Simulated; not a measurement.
# Minibands of MoSe2/WSe2 superlattices, part 2 of 6

Aim: gap, minibands and decay constants of MoSe2/WSe2 superlattices of several periods. The crystals are MoSe2 3R layers and WSe2 3R layers, on a common net of side 3.3 Å (+0.0 % and +0.0 % against typed lattice constants near PBE's). Layer spacings come from each crystal relaxed along the normal on that net, and the joins take the mean spacing. The stacks are then relaxed. The first steps treat the bulk crystals alone.

PBE+D3(BJ) DFT, plane waves, PAW files (the session's first sound run).

So far, gap on path (eV): step 3 (band edges, crystal MoSe2 3R layers) 0.727.

The structure was built from a prototype and need not be the compound's stable phase.

## Step 4: Relaxing along the normal, crystal WSe2 3R layers

This step: PBE+D3(BJ) DFT, plane waves, PAW files.

System of this step: WSe2. Symmetry: R3m, No. 160, trigonal system. Conventional cell: a = 3.300 Å, b = 3.300 Å, c = 19.500 Å, α = 90.00°, β = 90.00°, γ = 120.00°. Nearest to Se lie 3 W at 2.54 Å. Nearest to W lie 6 Se at 2.54 Å. Nearest to Se lie 3 W at 2.54 Å. Farther neighbours and most contacts between anions are not listed.

The crystal is held to the common net and relaxed along the normal.

Input file input.yaml:

```yaml
crystal:
  lattice:
    - [3.3, 0.0, 0.0]
    - [-1.65, 2.8578838325, 0.0]
    - [0.0, 0.0, 19.5]
  atoms:
    - { symbol: Se, position: [0.3333333333, 0.6666666667, 0.0] }
    - { symbol: W, position: [0.0, 0.0, 0.0861538462] }
    - { symbol: Se, position: [0.3333333333, 0.6666666667, 0.1723076923] }
    - { symbol: Se, position: [0.0, 0.0, 0.3333333333] }
    - { symbol: W, position: [0.6666666667, 0.3333333333, 0.4194871795] }
    - { symbol: Se, position: [0.0, 0.0, 0.5056410256] }
    - { symbol: Se, position: [0.6666666667, 0.3333333333, 0.6666666667] }
    - { symbol: W, position: [0.3333333333, 0.6666666667, 0.7528205128] }
    - { symbol: Se, position: [0.6666666667, 0.3333333333, 0.838974359] }
kpoints:
  mp_grid: { grid: [8, 8, 2] }
scf:
  occupations: { method: fixed }
  max_iter: 120
hamiltonian:
  xc: pbe
  dispersion: d3bj
output: {}
relax:
  f_tol: 0.01
  max_steps: 40
  cell: { fix: [a, b, angles] }
```

Launch:

```
> dft run input.yaml --threads 8 --pin off --max-ram 20480MiB --backend cpu --events-out ev --progress --plain --runs-dir out
```

Numbers of over 12 decimals in the logs are rounded to 6 here.

Output:

```text
[...]
Crystal: 9 atoms, lattice volume = 183.905 Å³
Basis set: ecut = 420 eV, 3677 PW (Γ), exchange–correlation on 48×48×270 points (8 copies of the dense FFT grid, shifted against one another)
Bands: 83, of which v1, the nominal top of the filled ones, is band 69 counted from 1 (68 counted from 0)
Symmetry: 18 space group operations
[...]
k-points: 20 of 128 (time reversal used)
[...]
SCF iter   1: F=—  HF=-63977.960657 eV  |F-HF|=—  |Δ(HF+E_count)|=         —  Δρ=4.31e-3  dr2=8.47e-3  ethr=1.77e-3  ⟨swp⟩=4.9  Hψ=5093  notcnv=0  defer=212
[...]
SCF iter   7: F=-63977.980029 eV  HF=-63977.980029 eV  |F-HF|=5.58e-8  |Δ(HF+E_count)|=   4.85e-7  Δρ=4.10e-6  dr2=5.49e-8  ethr=7.25e-11  ⟨swp⟩=4.3  Hψ=5768  notcnv=0
SCF 1 converged in 7 iterations: F = -63977.980029 eV  dr2 = 5.49e-8
[...]
relax step   1: F+E_penalty+E_count = -63977.98002870 eV  Δ(F+E_penalty+E_count) = +0.000e0 eV  max|allowed force component| = 3.060e-2 eV/Å  Δτ_max = 0.0000 Å  P = -1.382 GPa  Ω = 183.905 Å³  fix = [a, b, alpha, beta, gamma]  reactions: a -1.458, b -1.458 GPa  (7 SCF iters, dr2 threshold 1.00e-7 eV, accepted)
Crystal: 9 atoms, lattice volume = 177.368 Å³
Basis set: ecut = 420 eV, 3519 PW (Γ), exchange–correlation on 48×48×270 points (8 copies of the dense FFT grid, shifted against one another)
[...]
SCF iter   7: F=-63977.987058 eV  HF=-63977.987058 eV  |F-HF|=6.29e-8  |Δ(HF+E_count)|=   2.74e-6  Δρ=8.16e-6  dr2=1.51e-7  ethr=6.52e-10  ⟨swp⟩=5.0  Hψ=5975  notcnv=0
SCF 2 converged in 7 iterations: F = -63977.987058 eV  dr2 = 1.51e-7
relax step   2: F+E_penalty+E_count = -63977.98705823 eV  Δ(F+E_penalty+E_count) = -7.030e-3 eV  max|allowed force component| = 4.072e-2 eV/Å  Δτ_max = 0.0566 Å  P = -0.422 GPa  Ω = 177.368 Å³  energy of the carried Pulay correction = +1.193e-3 eV  fix = [a, b, alpha, beta, gamma]  reactions: a -0.976, b -0.976 GPa  (7 SCF iters, dr2 threshold 9.00e-7 eV, accepted)
Crystal: 9 atoms, lattice volume = 180.468 Å³
Basis set: ecut = 420 eV, 3579 PW (Γ), exchange–correlation on 48×48×270 points (8 copies of the dense FFT grid, shifted against one another)
[...]
SCF iter   6: F=-63977.991846 eV  HF=-63977.991845 eV  |F-HF|=4.35e-7  |Δ(HF+E_count)|=   5.81e-6  Δρ=1.34e-5  dr2=5.34e-7  ethr=6.52e-10  ⟨swp⟩=3.0  Hψ=6443  notcnv=0
SCF 3 converged in 6 iterations: F = -63977.991846 eV  dr2 = 5.34e-7
relax step   3: F+E_penalty+E_count = -63977.99184564 eV  Δ(F+E_penalty+E_count) = -4.787e-3 eV  max|allowed force component| = 1.377e-1 eV/Å  Δτ_max = 0.0353 Å  P = -0.253 GPa  Ω = 180.468 Å³  energy of the carried Pulay correction = +6.221e-4 eV  fix = [a, b, alpha, beta, gamma]  reactions: a -0.793, b -0.793 GPa  (6 SCF iters, dr2 threshold 9.00e-7 eV, accepted)
[...]
relax step   4: F+E_penalty+E_count = -63977.99458852 eV  Δ(F+E_penalty+E_count) = -2.743e-3 eV  max|allowed force component| = 1.063e-2 eV/Å  Δτ_max = 0.0106 Å  P = -0.818 GPa  Ω = 180.129 Å³  energy of the carried Pulay correction = +6.839e-4 eV  fix = [a, b, alpha, beta, gamma]  reactions: a -1.167, b -1.167 GPa  (5 SCF iters, dr2 threshold 9.00e-7 eV, accepted)
[...]
relax step   5: F+E_penalty+E_count = -63977.99464140 eV  Δ(F+E_penalty+E_count) = -5.288e-5 eV  max|allowed force component| = 4.823e-4 eV/Å  Δτ_max = 0.0004 Å  P = -0.750 GPa  Ω = 180.017 Å³  energy of the carried Pulay correction = +7.046e-4 eV  fix = [a, b, alpha, beta, gamma]  reactions: a -1.125, b -1.125 GPa  (5 SCF iters, dr2 threshold 3.64e-8 eV, accepted)
Basis set: ecut = 420 eV, 3555 PW (Γ), exchange–correlation on 48×48×256 points (8 copies of the dense FFT grid, shifted against one another)
[...]
SCF iter   6: F=-63977.993924 eV  HF=-63977.993924 eV  |F-HF|=2.91e-11  |Δ(HF+E_count)|=  4.29e-10  Δρ=1.00e-7  dr2=3.24e-11  ethr=1.00e-12  ⟨swp⟩=4.3  Hψ=5545  notcnv=0
SCF 6 converged in 6 iterations: F = -63977.993924 eV  dr2 = 3.24e-11
relax step   6: F+E_penalty+E_count = -63977.99392404 eV  Δ(F+E_penalty+E_count) = +7.174e-4 eV  max|allowed force component| = 5.187e-4 eV/Å  Δτ_max = 0.0000 Å  P = -0.751 GPa  Ω = 180.017 Å³  fix = [a, b, alpha, beta, gamma]  reactions: a -1.125, b -1.125 GPa  stress off target by 1.29e-3 GPa on what of the cell is left free  SCF on the basis re-selected at this cell (its energy is not comparable with the rows above)  (6 SCF iters)
[...]
SCF converged after 6 iterations
Free energy (F): -63977.993924 eV
[...]
Internal energy: -63977.993924 eV  (E = F + TS)
E sigma→0 (E₀):  -63977.993924 eV
Fermi energy:    13.291914 eV
[...]
--- Forces (eV/Å), atoms counted from 1 ---
  atom   1  Se    -0.00000000    -0.00000000    -0.00003276
  atom   2  W     -0.00000000     0.00000000    -0.00048584
  atom   3  Se    -0.00000000    -0.00000000     0.00051871
  atom   4  Se    -0.00000000    -0.00000000    -0.00003276
  atom   5  W      0.00000000     0.00000000    -0.00048584
  atom   6  Se    -0.00000000    -0.00000000     0.00051871
  atom   7  Se    -0.00000000    -0.00000000    -0.00003276
  atom   8  W      0.00000000     0.00000000    -0.00048584
  atom   9  Se    -0.00000000    -0.00000000     0.00051871
  max |Σ_I F_I| component: 3.48e-7 eV/Å
--- Stress (GPa, compression-positive) ---
       -1.125192       0.000000       0.000000
       -0.000000      -1.125192      -0.000000
        0.000000      -0.000000      -0.001287
  P = ⅓ Tr σ = -0.7506 GPa (-7.506 kbar)
--- Relaxed structure (5 steps of the walk, 5 accepted, 1 SCFs on fresh bases) ---
[...]
cell:  # Å, volume = 180.0169 Å³
    - [3.300000, 0, 0]
    - [-1.650000, 2.857884, 0]
    - [0, 0, 19.087748]
  atoms:
    - { symbol: Se, position: [0.333333, 0.666667, -0.00160338] }
    - { symbol: W, position: [0, 0, 0.086120] }
    - { symbol: Se, position: [0.333333, 0.666667, 0.173945] }
    - { symbol: Se, position: [7.012544826014896e-19, 0, 0.331730] }
    - { symbol: W, position: [0.666667, 0.333333, 0.419453] }
    - { symbol: Se, position: [-7.161317797902996e-19, 0, 0.507278] }
    - { symbol: Se, position: [0.666667, 0.333333, 0.665063] }
    - { symbol: W, position: [0.333333, 0.666667, 0.752786] }
    - { symbol: Se, position: [0.666667, 0.333333, 0.840612] }
```

The job ended after 13 s (8 threads of Arm Neoverse V2, shared host; peak memory 0.94 GiB).

Relaxation path:

```
step  energy less that of the first step (eV)  largest force component (eV/Å)  pressure (GPa)  volume (Å³)
   1                                   0.0000                          0.0306           -1.38       183.90
   2                                  -0.0070                          0.0407           -0.42       177.37
   3                                  -0.0118                          0.1377           -0.25       180.47
   4                                  -0.0146                          0.0106           -0.82       180.13
   5                                  -0.0146                          0.0005           -0.75       180.02
  6*                                  -0.0139                          0.0005           -0.75       180.02
```

Relaxation steps marked * repeat the geometry before them on a plane-wave basis chosen anew for their cell, so energy and pressure can jump there.

The run keeps the 18 symmetry operations that it works with, so distortions that break them were not tested.

```
conventional cell, symmetrised  before   after  change
                         a (Å)   3.300   3.300  +0.0 %
                         b (Å)   3.300   3.300  +0.0 %
                         c (Å)  19.500  19.088  -2.1 %
              volume (Å³/atom)   20.43   20.00  -2.1 %
```

The atoms that moved most (Å, as changes of fractional coordinates times the final cell):

```
atom     dx     dy      dz  length
 Se3  0.000  0.000   0.031   0.031
 Se6  0.000  0.000   0.031   0.031
 Se9  0.000  0.000   0.031   0.031
 Se4  0.000  0.000  -0.031   0.031
 Se1  0.000  0.000  -0.031   0.031
 Se7  0.000  0.000  -0.031   0.031
```

The relaxed structure:

```cif
data_structure
_symmetry_space_group_name_H-M 'P 1'
_symmetry_Int_Tables_number 1
_cell_length_a 3.3000
_cell_length_b 3.3000
_cell_length_c 19.0877
_cell_angle_alpha 90.000
_cell_angle_beta 90.000
_cell_angle_gamma 120.000
_cell_volume 180.02
loop_
_atom_site_label
_atom_site_type_symbol
_atom_site_fract_x
_atom_site_fract_y
_atom_site_fract_z
_atom_site_occupancy
Se1 Se 0.33333 0.66667 0.99840 1
W2 W 0.00000 0.00000 0.08612 1
Se3 Se 0.33333 0.66667 0.17395 1
Se4 Se 0.00000 0.00000 0.33173 1
W5 W 0.66667 0.33333 0.41945 1
Se6 Se 0.00000 0.00000 0.50728 1
Se7 Se 0.66667 0.33333 0.66506 1
W8 W 0.33333 0.66667 0.75279 1
Se9 Se 0.66667 0.33333 0.84061 1
```

This step gave:

| Quantity | Value |
| --- | --- |
| free energy | -63977.9939 eV |
| Fermi energy | 13.29 eV |
| pressure | -0.7506 GPa |

The relaxation ends with a largest force component of 5.2e-4 eV/Å.

## Step 5: The bulk crystal and its band edges, crystal WSe2 3R layers

This step: PBE DFT, plane waves, PAW files.

The band edges of the next crystal.

Input file input.yaml:

```yaml
crystal:
  lattice:
    - [3.3, 0.0, 0.0]
    - [-1.65, 2.8578838325, 0.0]
    - [0.0, 0.0, 19.0877484323]
  atoms:
    - { symbol: Se, position: [0.3333333333, 0.6666666667, -0.0016033783] }
    - { symbol: W, position: [0.0, 0.0, 0.0861198301] }
    - { symbol: Se, position: [0.3333333333, 0.6666666667, 0.1739450867] }
    - { symbol: Se, position: [0.0, 0.0, 0.331729955] }
    - { symbol: W, position: [0.6666666667, 0.3333333333, 0.4194531634] }
    - { symbol: Se, position: [0.0, 0.0, 0.50727842] }
    - { symbol: Se, position: [0.6666666667, 0.3333333333, 0.6650632883] }
    - { symbol: W, position: [0.3333333333, 0.6666666667, 0.7527864967] }
    - { symbol: Se, position: [0.6666666667, 0.3333333333, 0.8406117534] }
kpoints:
  mp_grid: { grid: [8, 8, 2] }
  band_path: { path: [VBM, CBM], npoints: 24 }
scf:
  occupations: { method: fixed }
  max_iter: 120
hamiltonian:
  xc: pbe
output:
  eigenvalues: true
checkpoint:
  write: WSe2.run
  compress: false
  write_wavefunctions: false
```

Output:

```text
[...]
Crystal: 9 atoms, lattice volume = 180.017 Å³
Basis set: ecut = 420 eV, 3555 PW (Γ)
Bands: 83, of which v1, the nominal top of the filled ones, is band 69 counted from 1 (68 counted from 0)
Symmetry: 18 space group operations
[...]
k-points: 20 of 128 (time reversal used)
[...]
SCF iter   1: F=—  HF=-63973.727242 eV  |F-HF|=—  |Δ(HF+E_count)|=         —  Δρ=4.37e-3  dr2=1.12e-2  ethr=1.77e-3  ⟨swp⟩=4.9  Hψ=5206  notcnv=0  defer=205
[...]
SCF iter   7: F=-63973.745801 eV  HF=-63973.745801 eV  |F-HF|=3.93e-8  |Δ(HF+E_count)|=   1.60e-7  Δρ=3.44e-6  dr2=2.35e-8  ethr=7.25e-11  ⟨swp⟩=3.6  Hψ=4610  notcnv=0
SCF 1 converged in 7 iterations: F = -63973.745801 eV  dr2 = 2.35e-8
[...]
SCF converged after 7 iterations
Free energy (F): -63973.745801 eV
[...]
Internal energy: -63973.745801 eV  (E = F + TS)
E sigma→0 (E₀):  -63973.745801 eV
Fermi energy:    13.291902 eV
[...]
--- Band table (eV; the first three rows and the last of 20) ---
  k-point 0: bands = [... 65 lower, 12.0918, 12.3506, 13.2078, 13.2078, 15.7319, 15.7319, 15.8065, 15.8065, ... 10 higher]
  k-point 1: bands = [... 65 lower, 11.6871, 12.8986, 12.8986, 13.2919, 15.7536, 15.7536, 15.7536, 15.7536, ... 10 higher]
  k-point 2: bands = [... 65 lower, 12.1195, 12.4173, 12.8315, 12.8452, 15.1687, 15.3824, 15.4372, 15.5596, ... 10 higher]
  k-point 19: bands = [... 65 lower, 10.6150, 12.6967, 12.7600, 12.7600, 14.7062, 14.7221, 14.7221, 15.5708, ... 10 higher]
```

Run time: 25 s. Hardware: 8 threads; peak memory 1.1 GiB; 3.2 min of CPU time.

Numbers from this step:

```
free energy         : -63973.7458 eV
gap on the k-mesh   : 1.016 eV
gap on path         : 0.8950 eV, by band count; negative where bands overlap
edge places on path : 0, 0.7279 1/A along the path
```

The electronic bands at the labelled points (eV, zero at the Fermi level (highest filled level under fixed occupations); v1 is the highest filled band, c1 the lowest empty one):

```
  point     v4     v3     v2     v1    c1    c2    c3    c4
    VBM  -1.60  -0.39  -0.39   0.00  2.46  2.46  2.46  2.46
halfway  -1.30  -0.84  -0.70  -0.66  1.61  1.82  1.96  2.11
    CBM  -1.67  -1.20  -1.20  -1.11  0.90  1.50  1.51  2.02
```

The searched edges give 0.895 eV, under the 1.02 eV of the mesh, which misses an edge.

## Step 6: Relaxation, stack MoSe2 3 / WSe2 3, atomic layers of each crystal 3×3

This step: PBE+D3(BJ) DFT, plane waves, PAW files.

System of this step: MoSe2 (3) / WSe2 (3). The cell holds 6 atoms: 4 Se, 1 Mo and 1 W. Its edges and angles: a = 3.300 Å, b = 3.300 Å, c = 12.815 Å, α = 97.4°, β = 82.6°, γ = 120.0°. Regions: 0: MoSe2, 3 atoms (2 Se and 1 Mo); 1: WSe2, 3 atoms (2 Se and 1 W). The structure's axis is c.

The stack is relaxed at a fixed cell, since the spacings at the joins were only estimated. The total length stays as laid.

Input file input.yaml:

```yaml
crystal:
  lattice:
    - [3.3, 0.0, 0.0]
    - [-1.65, 2.8578838325, 0.0]
    - [1.65, -0.9526279442, 12.6723386542]
  atoms:
    - { symbol: Se, position: [0.3333333333, 0.6666666667, 0.0] }
    - { symbol: Mo, position: [-0.0437572565, 0.0437572565, 0.1312717695] }
    - { symbol: Se, position: [0.2457594494, 0.7542405506, 0.2627216519] }
    - { symbol: Se, position: [-0.1663835409, 0.1663835409, 0.4991506227] }
    - { symbol: W, position: [0.4562386764, 0.5437613236, 0.6312839707] }
    - { symbol: Se, position: [-0.2545236764, 0.2545236764, 0.7635710292] }
kpoints:
  mp_grid: { grid: [8, 8, 2] }
scf:
  occupations: { method: fixed }
  max_iter: 120
hamiltonian:
  xc: pbe
  dispersion: d3bj
output:
  eigenvalues: false
  forces: true
relax:
  f_tol: 0.02
  max_steps: 40
```

Output:

```text
Warning: crystal.symmetry: narrowed to the stabiliser of the k-point mesh — unitary ops 6 → 2; excluded 4 operations that carry a point of the 8×8×2 mesh (shift [0, 0, 0]) off the mesh (the run samples exactly the mesh kpoints.mp_grid names, as under crystal.symmetry.detect: false, and its converged state has the mesh's symmetry, not the crystal's; ε∞, the Born charges and the force constants of a linear response (`dielectric:` by the response, `phonons.method: dfpt`) are averaged over those of the crystal's operations that the state keeps within a tolerance, where `mesh_tensors`, `unaveraged_element` or `gamma_mean_max_change_ev_ang2` stands beside them; [rest of the remark cut]
settings of this run that can trade accuracy for cost: output.eigenvalues: false. Do not mix this run's numbers with those of runs without the same settings; the input reference describes each key
[...]
Crystal: 6 atoms, lattice volume = 119.513 Å³
Basis set: ecut = 420 eV, 2359 PW (Γ), exchange–correlation on 48×48×180 points (8 copies of the dense FFT grid, shifted against one another)
Bands: 56, of which v1, the nominal top of the filled ones, is band 46 counted from 1 (45 counted from 0)
Symmetry: 2 space group operations
k-points: 42 of 128 (time reversal used)
[...]
SCF iter   1: F=—  HF=-37223.571542 eV  |F-HF|=—  |Δ(HF+E_count)|=         —  Δρ=4.82e-3  dr2=3.45e-2  ethr=1.77e-3  ⟨swp⟩=4.9  Hψ=7265  notcnv=0  defer=307
[...]
SCF iter   3: F=—  HF=-37223.579330 eV  |F-HF|=—  |Δ(HF+E_count)|=   1.96e-3  Δρ=1.47e-3  dr2=3.32e-3  ethr=7.56e-6  ⟨swp⟩=2.0  Hψ=2876  notcnv=0  defer=294
automatic band count: iteration 3 solves 55 bands in place of 56: the levels show a gap, and the empty bands left out lie too high to hold charge; the band table lists the bands solved (type scf.n_extra_bands for more)
SCF iter   4: F=—  HF=-37223.579949 eV  |F-HF|=—  |Δ(HF+E_count)|=   6.20e-4  Δρ=2.19e-4  dr2=1.31e-4  ethr=3.61e-6  ⟨swp⟩=2.0  Hψ=2908  notcnv=0  defer=294
[...]
SCF iter   6: F=-37223.579933 eV  HF=-37223.579935 eV  |F-HF|=2.17e-6  |Δ(HF+E_count)|=   4.02e-7  Δρ=3.95e-5  dr2=4.33e-6  ethr=1.09e-8  ⟨swp⟩=4.1  Hψ=8188  notcnv=0
SCF 1 converged in 6 iterations: F = -37223.579933 eV  dr2 = 4.33e-6
[...]
relax step   1: F+E_penalty+E_count = -37223.57993257 eV  Δ(F+E_penalty+E_count) = +0.000e0 eV  max|allowed force component| = 5.514e-3 eV/Å  Δτ_max = 0.0000 Å  (6 SCF iters, dr2 threshold 1.00e-5 eV, accepted)
[...]
SCF iter   4: F=-37223.579936 eV  HF=-37223.579936 eV  |F-HF|=2.79e-8  |Δ(HF+E_count)|=   2.65e-7  Δρ=3.65e-6  dr2=3.73e-8  ethr=1.09e-10  ⟨swp⟩=3.0  Hψ=8241  notcnv=0
SCF 2 converged in 4 iterations: F = -37223.579936 eV  dr2 = 3.73e-8
relax step   2: F+E_penalty+E_count = -37223.57993557 eV  Δ(F+E_penalty+E_count) = -2.996e-6 eV  max|allowed force component| = 5.100e-3 eV/Å  Δτ_max = 0.0000 Å  (4 SCF iters, accepted)
SCF converged after 4 iterations
Free energy (F): -37223.579936 eV
[...]
Internal energy: -37223.579936 eV  (E = F + TS)
E sigma→0 (E₀):  -37223.579936 eV
Fermi energy:    13.080164 eV
[...]
--- Forces (eV/Å), atoms counted from 1 ---
  atom   1  Se     0.00025200    -0.00014549     0.00263276
  atom   2  Mo     0.00018957    -0.00010945    -0.00181630
  atom   3  Se    -0.00045368     0.00026193    -0.00478669
  atom   4  Se     0.00027817    -0.00016060    -0.00235095
  atom   5  W      0.00015488    -0.00008942     0.00121210
  atom   6  Se    -0.00042093     0.00024303     0.00509868
  max |Σ_I F_I| component: 1.04e-5 eV/Å
--- Relaxed structure (2 steps of the walk, 2 accepted, 0 SCFs on fresh bases) ---
  F+E_penalty+E_count = -37223.57993557 eV   max|allowed force component| = 5.100e-3 eV/Å
  atoms:
    - { symbol: Se, position: [0.333333, 0.666667, 0] }
    - { symbol: Mo, position: [-0.043757, 0.043757, 0.1312717695] }
    - { symbol: Se, position: [0.245759, 0.754241, 0.2627216519] }
    - { symbol: Se, position: [-0.166384, 0.166384, 0.4991506227] }
    - { symbol: W, position: [0.456239, 0.543761, 0.6312839707] }
    - { symbol: Se, position: [-0.2545236764, 0.254524, 0.763571] }
[...]
```

The job ended after 3.3 s (8 threads; peak memory 0.67 GiB; 24 s of CPU time).

Hardly anything moved in the relaxation; the energy changed by under 0.2 meV an atom.

Numbers from this step:

* free energy: -37223.5799 eV
* Fermi energy: 13.08 eV

The largest force component on a free atom ends at 0.0051 eV/Å.

(Continued in part 3 of 6.)

[Logs are printed without paths, hosts, clocks, repeated set-up lines and the standing remarks that a program may print on its own settings, such as how far it seeks lower states.]

[Hosts, paths, dates, database ids (printed as entryN), source tags and the programs' standing remarks are cut or masked in the printed files.]
